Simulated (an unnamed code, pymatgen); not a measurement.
# Ni₂AgS₂: how the pattern answers Cu in place of Ag

Space group P-3m1 (no. 164), a = 3.7726 Å, c = 5.9392 Å.

| site | atom | x | y | z |
| --- | --- | --- | --- | --- |
| 1a | Ag | 0 | 0 | 0 |
| 2d | Ni | 2/3 | 1/3 | 0.6597 |
| 2d | S | 2/3 | 1/3 | 0.2850 |

The structure is made up (other elements in a known structure type) and was relaxed with DFT (PBEsol) in that symmetry; it need not be stable.

Simulated with pymatgen: kinematic powder X-ray diffraction, neutral independent atoms without anomalous dispersion, Lorentz-polarisation factor of an unpolarised beam without monochromator; no thermal factor. In this Laue class inequivalent planes fall at the same angle; a line is named by one strong member, which may differ between radiations.

Radiation: Mo Kα (mean) X-rays, λ = 0.71073 Å; lines of intensity 2 or more. Sites are counted in the order of the table. The series: Cu in place of Ag, at the fixed cell. At x = 0.5 the mixed sites hold 0.5 Ag, 0.5 Cu (multiplicity 1), and the other members scale with x.

The cell is held, so positions stay and only intensities move (strongest line of each pattern = 100).

```csv
2θ (°),hkl,x = 0,0.2,0.5
6.86,001,2.3,<2,<2
14.26,011,100.0,100.0,100.0
18.61,102,66.9,68.4,71.1
20.68,003,18.7,19.5,21.0
21.72,110,57.6,60.6,65.8
24.23,013,3.7,3.7,4.0
26.08,201,18.0,18.0,17.9
28.75,022,17.8,18.1,18.8
30.17,113,34.4,35.9,38.5
30.48,014,8.4,8.3,8.1
34.19,121,14.8,14.7,14.4
```

Among lines that reach an intensity of 2 and stay in both lists, at x = 0.5 110 rises most in proportion (57.6 to 65.8) and 014 falls most (8.4 to 8.1). Each list is scaled to its own strongest line, so a change of that line moves all others; ratios of lines are what counts.

The contrast between Ag and Cu is 18 electrons for X-rays and 1.80 fm for neutrons (5.922 and 7.718 fm).

The same ends with neutrons of λ = 2.0775 Å (no thermal factor), 2θ from 0° to 90°, the lines of either list (24 at most); a dash means under 0.5:

```csv
2θ (°),hkl,x = 0,0.5
20.14,001,11.0,7.5
37.08,100,13.3,9.4
40.95,002,4.5,3.2
42.55,011,99.6,100.0
56.42,102,90.0,88.3
63.30,003,30.9,30.2
66.83,110,100.0,97.3
70.59,111,7.3,5.0
75.69,103,12.4,9.9
78.97,200,4.1,2.9
81.44,112,9.5,6.9
82.52,201,37.4,37.5
```

Wall times in the study that this comes from, which may hold more runs than are used here (Ni2AgS2), all on 4 threads of Arm Neoverse V2, shared host:

| program | run | level | atoms | k-mesh | cutoff | runs | wall time |
| --- | --- | --- | --- | --- | --- | --- | --- |
| pymatgen | X-ray powder pattern | – | – | – | – | 4 | 1.1 to 1.2 s each |
| pymatgen | neutron powder pattern | – | – | – | – | 2 | 1.1 to 1.2 s each |
| unnamed code | cell relaxation | PBEsol, spin-polarised | 5 | 8×8×5 | 420 eV | 1 | 40 s |

[Logs are printed without paths, hosts, clocks, repeated set-up lines and the standing remarks that a program may print on its own settings, such as how far it seeks lower states.]

[A formula made up here can match a known compound.]
